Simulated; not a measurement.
# Polarity and tunnelling in HfN/GaN/Sc, part 3 of 3

Both polarities of the barrier in HfN/GaN/Sc, relaxed and compared. The lower electrode is HfN rock salt(111), the upper one Sc hcp(0001); the barrier is GaN zinc blende(111) (whole bilayers). In the first transport cell, after relaxation, the nearest pair of electrode and barrier is Hf–N at 2.11 Å, along the normal, at the lower face and Sc–Ga at 3.10 Å, at a slant, at the upper one. All share a net of side 3.203 Å, which strains the lower electrode by +0.0 %, the upper one by -3.5 % and the barrier by -0.4 %, against typed lattice constants near PBE's. The first steps treat the bulk electrodes alone.

PBE DFT, plane waves, PAW files (the session's first sound run).

So far, transmission at the Fermi level (a spin, zone mean): step 5 (the open system: T(E), polarity N face on the lower electrode, gap between the …) 0.00131; step 6 (conductance, polarity N face on the lower electrode, gap between the electrodes …) 0.00149; step 8 (the open system: T(E), polarity Ga face on the lower electrode, gap between the …) 7.6e-4.

**9. Conductance on a fine mesh, polarity Ga face on the lower electrode, gap between the electrodes 12.99 Å**

The conductance of the changed junction, on the mesh and energies of the first conductance run.

File input.yaml:

```yaml
crystal:
  lattice:
    - [3.203, 0.0, 0.0]
    - [-1.6015, 2.7738793683, 0.0]
    - [0.0, 0.0, 66.4996724066]
  atoms:
    - { symbol: Hf, position: [0.66666667, 0.33333333, 0.1052636764] }
    - { symbol: "N", position: [0.0, 0.0, 0.1250766764] }
    - { symbol: Hf, position: [0.33333333, 0.66666667, 0.1448896763] }
    - { symbol: "N", position: [0.66666667, 0.33333333, 0.1647026763] }
    - { symbol: Hf, position: [0.0, 0.0, 0.1845156762] }
    - { symbol: "N", position: [0.33333333, 0.66666667, 0.2043286762] }
    - { symbol: Hf, position: [0.66666667, 0.33333333, 0.2241416761] }
    - { symbol: "N", position: [0.0, 0.0, 0.2439546761] }
    - { symbol: Hf, position: [0.33333333, 0.66666667, 0.263767676] }
    - { symbol: "N", position: [0.66666667, 0.33333333, 0.2835806759] }
    - { symbol: Hf, position: [0.0, 0.0, 0.301245526] }
    - { symbol: Ga, position: [0.33333333, 0.66666667, 0.3360997692] }
    - { symbol: "N", position: [0.0, 0.0, 0.3469954438] }
    - { symbol: Ga, position: [0.0, 0.0, 0.3764703139] }
    - { symbol: "N", position: [0.66666667, 0.33333333, 0.3864655147] }
    - { symbol: Ga, position: [0.66666667, 0.33333333, 0.4160538548] }
    - { symbol: "N", position: [0.33333333, 0.66666667, 0.4260179249] }
    - { symbol: Ga, position: [0.33333333, 0.66666667, 0.4556285828] }
    - { symbol: "N", position: [0.0, 0.0, 0.4655634403] }
    - { symbol: Sc, position: [0.0, 0.0, 0.4966200485] }
    - { symbol: Sc, position: [0.33333333, 0.66666667, 0.5360526125] }
    - { symbol: Sc, position: [0.0, 0.0, 0.5759063582] }
    - { symbol: Sc, position: [0.33333333, 0.66666667, 0.6157601039] }
    - { symbol: Sc, position: [0.0, 0.0, 0.6556138495] }
    - { symbol: Sc, position: [0.33333333, 0.66666667, 0.6954675952] }
    - { symbol: Sc, position: [0.0, 0.0, 0.7353213409] }
    - { symbol: Sc, position: [0.33333333, 0.66666667, 0.7751750865] }
    - { symbol: Sc, position: [0.0, 0.0, 0.8150288322] }
    - { symbol: Sc, position: [0.33333333, 0.66666667, 0.8548825779] }
    - { symbol: Sc, position: [0.0, 0.0, 0.8947363236] }
kpoints:
  mp_grid: { grid: [12, 12, 1] }
scf:
  occupations: { method: fermi_dirac, width: 0.1 }
  max_iter: 150
hamiltonian:
  xc: pbe
output:
  transmission:
    kmesh: [30, 30]
    e_range: [-0.26, 0.27]
    de: 0.0375
    leads: [[4, 6], [24, 26]]
```

Run with:

```
$ dft run input.yaml --threads 4 --pin off --max-ram 10240MiB --backend cpu --events-out ev --progress --plain --runs-dir out
```

Elapsed: 6.4 min, on 4 threads of Arm Neoverse V2, shared host; peak memory 3.8 GiB.

Numbers from this step:

```yaml
transmission_at_the_fermi_level_a_spin_zone_mean: 7.28e-4
channels_of_the_lower_lead: 1.36
channels_of_the_upper_lead: 1.407
ballistic_conductance_of_the_lower_lead: 1.19e15 S/m²
junction_conductance: 6.50e11 S/m²
error_estimates_by_source_in_the_log_s_order: 0.3, 4, 18.4, 89.6, 0.6 %
resistance_area_product_beyond_the_leads: 1.539 Ω um²
```

One spin. Table of transmission, zone mean by energy, zero at the Fermi level:

```csv
energy (eV),"transmission, zone mean"
-0.260,1.7e-4
-0.223,2.5e-4
-0.185,2.9e-4
-0.147,3.4e-4
-0.110,4.5e-4
-0.072,5.2e-4
-0.035,7.3e-4
0.003,7.3e-4
0.040,6.9e-4
0.077,0.00111
0.115,0.00130
0.152,0.00161
0.190,0.00151
0.228,0.00136
0.265,0.00124
```

One spin. Table of open channels, zone mean by energy, zero at the Fermi level:

```csv
energy (eV),lower lead,upper lead
-0.260,1.23,0.994
-0.223,1.25,1.08
-0.185,1.28,1.17
-0.147,1.3,1.22
-0.110,1.3,1.29
-0.072,1.31,1.33
-0.035,1.37,1.41
0.003,1.36,1.41
0.040,1.37,1.35
0.077,1.41,1.33
0.115,1.42,1.29
0.152,1.43,1.2
0.190,1.44,0.867
0.228,1.47,0.667
0.265,1.47,0.581
```

Transmission over k1 and k2. At 0.0025 eV from the Fermi level.

Ten even steps from '_' (0.00 × 1e-3) to '@' (8.24 × 1e-3), each cell a mean:
```
____________________________________________________________
____________________________________________________________
____________________________________________________________
____________________________________________________________
__________________::......::________________________________
________________..::==::::----..____________________________
______________::::**@@======%%==++--..______________________
______________..--**++++......****==::..____________________
______________..::==++____________====::::..________________
______________..--##==______________----##::________________
________________..++**==______________++%%::________________
__________________::@@--..______________==@@::..____________
__________________::::--++--____________++==--::____________
______________________..::==--==______======::..____________
________________________..--%%****++++--@@%%--::____________
__________________________......++==----**::....____________
__________________________________::......::________________
____________________________________________________________
____________________________________________________________
____________________________________________________________
____________________________________________________________
____________________________________________________________
```
Columns: k1 (b1) from -0.5 to 0.467; rows upwards: k2 (b2) from -0.5 to 0.467.

G = 6.5e11 S/m² (1/G = 1.54 Ω µm²), 0.50 times the step before of this kind. The largest error estimate is 90 %, from the leads' potential steps. In the worse lead the potential repeats within 90 meV, which the program flags as too much for a lead, so G carries that doubt.

**10. Electroresistance**

This step: Tunnel electroresistance (G_up - G_down) / G_down from the conductances of both polarities, PBE DFT, plane waves, PAW files.

No new run: the two polarities are divided.

Numbers from this step:

* conductance, first polarity (S/m²): 1.31e12
* conductance, second polarity (S/m²): 6.50e11
* electroresistance: 100 %

The two conductances carry error estimates of up to 64 % and 90 %, which the ratio inherits.

**11. A repeat with changed settings**

This step: PBE DFT, plane waves, PAW files; ballistic transmission by layer matching between semi-infinite leads; changed: output.transmission.kmesh = [3, 3], output.transmission.kmesh = [3, 3].

System of this step: HfN/GaN/Sc. The cell holds 30 atoms: 6 Hf, 9 N, 4 Ga and 11 Sc. Its edges and angles: a = 3.203 Å, b = 3.203 Å, c = 66.772 Å, α = 90.0°, β = 90.0°, γ = 120.0°. Regions: left electrode, 11 atoms (6 Hf and 5 N); barrier, 8 atoms (4 N and 4 Ga); right electrode, 11 atoms (11 Sc). Vacuum lies along c.

It is meant to test whether the mesh across the current is converged. Where the input is shown as a difference, that is against the step before, not the twin.

File input.yaml:

```yaml
crystal:
  lattice:
    - [3.203, 0.0, 0.0]
    - [-1.6015, 2.7738793683, 0.0]
    - [0.0, 0.0, 66.7724053534]
  atoms:
    - { symbol: Hf, position: [0.66666667, 0.33333333, 0.1048337253] }
    - { symbol: "N", position: [0.0, 0.0, 0.1245657987] }
    - { symbol: Hf, position: [0.33333333, 0.66666667, 0.1442978722] }
    - { symbol: "N", position: [0.66666667, 0.33333333, 0.1640299456] }
    - { symbol: Hf, position: [0.0, 0.0, 0.183762019] }
    - { symbol: "N", position: [0.33333333, 0.66666667, 0.2034940925] }
    - { symbol: Hf, position: [0.66666667, 0.33333333, 0.2232261659] }
    - { symbol: "N", position: [0.0, 0.0, 0.2429582393] }
    - { symbol: Hf, position: [0.33333333, 0.66666667, 0.2626903128] }
    - { symbol: "N", position: [0.66666667, 0.33333333, 0.2824223862] }
    - { symbol: Hf, position: [0.0, 0.0, 0.2996262268] }
    - { symbol: "N", position: [0.0, 0.0, 0.3312835974] }
    - { symbol: Ga, position: [0.33333333, 0.66666667, 0.3414829271] }
    - { symbol: "N", position: [0.33333333, 0.66666667, 0.370645375] }
    - { symbol: Ga, position: [0.66666667, 0.33333333, 0.3809927912] }
    - { symbol: "N", position: [0.66666667, 0.33333333, 0.4101037171] }
    - { symbol: Ga, position: [0.0, 0.0, 0.4204757605] }
    - { symbol: "N", position: [0.0, 0.0, 0.4496271557] }
    - { symbol: Ga, position: [0.33333333, 0.66666667, 0.4610489607] }
    - { symbol: Sc, position: [0.66666667, 0.33333333, 0.4982612882] }
    - { symbol: Sc, position: [0.0, 0.0, 0.537947613] }
    - { symbol: Sc, position: [0.66666667, 0.33333333, 0.5776385754] }
    - { symbol: Sc, position: [0.0, 0.0, 0.6173295378] }
    - { symbol: Sc, position: [0.66666667, 0.33333333, 0.6570205002] }
    - { symbol: Sc, position: [0.0, 0.0, 0.6967114626] }
    - { symbol: Sc, position: [0.66666667, 0.33333333, 0.736402425] }
    - { symbol: Sc, position: [0.0, 0.0, 0.7760933875] }
    - { symbol: Sc, position: [0.66666667, 0.33333333, 0.8157843499] }
    - { symbol: Sc, position: [0.0, 0.0, 0.8554753123] }
    - { symbol: Sc, position: [0.66666667, 0.33333333, 0.8951662747] }
kpoints:
  mp_grid: { grid: [12, 12, 1] }
scf:
  occupations: { method: fermi_dirac, width: 0.1 }
  max_iter: 150
hamiltonian:
  xc: pbe
output:
  transmission:
    kmesh: [3, 3]
    e_range: [-2, 3]
    de: 0.1
    leads: [[4, 6], [24, 26]]
  dos: { projected: true, e_range: [-6, 5], de: 0.05 }
  write_potential: true
  write_density: true
  volumetric_format: npy
```

It took 3.6 min on 4 threads; peak memory 4.5 GiB.

Residual by cycle:

cycle, log10 residual and a bar from the least value:
```
        1        3.2 ##############################
        2        2.1 ###########################
        3       -0.2 #####################
        4       -1.4 ##################
        5       -2.1 ################
        6       -2.9 ##############
        7       -3.8 ###########
        8       -4.7 #########
        9       -5.3 #######
       10       -5.4 #######
       11       -6.7 ###
       12       -7.8
```

The run finished with changed settings (output.transmission.kmesh = [3, 3] and output.transmission.kmesh = [3, 3]); it serves as a test.

The transmission at the Fermi level, both spins, is 0.0106 against 0.00263 in the twin: a factor of 4.0.

Side by side:

```csv
quantity,this run,sound run,difference
"transmission at the Fermi level (a spin, zone mean)",0.0053074,0.0013133,0.00399
channels of the lower lead,1,1.375,-0.375
channels of the upper lead,0.66667,1.4167,-0.750
```

The two runs differ clearly in the transmission at the Fermi level (a spin, zone mean): 0.00531 against 0.00131.

**12. Outcome**

| Item | Value |
| --- | --- |
| conductance, N face on the lower electrode | 1.3e12 S/m² |
| conductance, Ga face on the lower electrode | 6.5e11 S/m² |

In words: The two polarities differ in conductance by a factor of 2.0, the better conductor being «N face on the lower electrode», a contrast that the error estimates leave in doubt. The polarity here is that of growth: the two cells are two junctions, and whether a field could switch one into the other isn't tested. The distance between the electrodes differs too: it is 13.26 against 12.99 Å. The program's largest error estimate on these conductances is 90 %, from the leads' potential steps, in the run that gave 6.5e11 S/m². In 2 of these 2 runs a lead's potential steps by more than 25 meV, which the program flags as too much. No spin-orbit coupling, phonons, disorder or image charges enter; the interfaces are ordered, one cell wide and lattice-matched by strain. Semilocal gaps are too small, which can bring a band edge of the barrier nearer to the Fermi level than it is.

[Logs are printed without paths, hosts, clocks, repeated set-up lines and the standing remarks that a program may print on its own settings, such as how far it seeks lower states.]

[Hosts, paths, dates, database ids (printed as entryN), source tags and the programs' standing remarks are cut or masked in the printed files.]
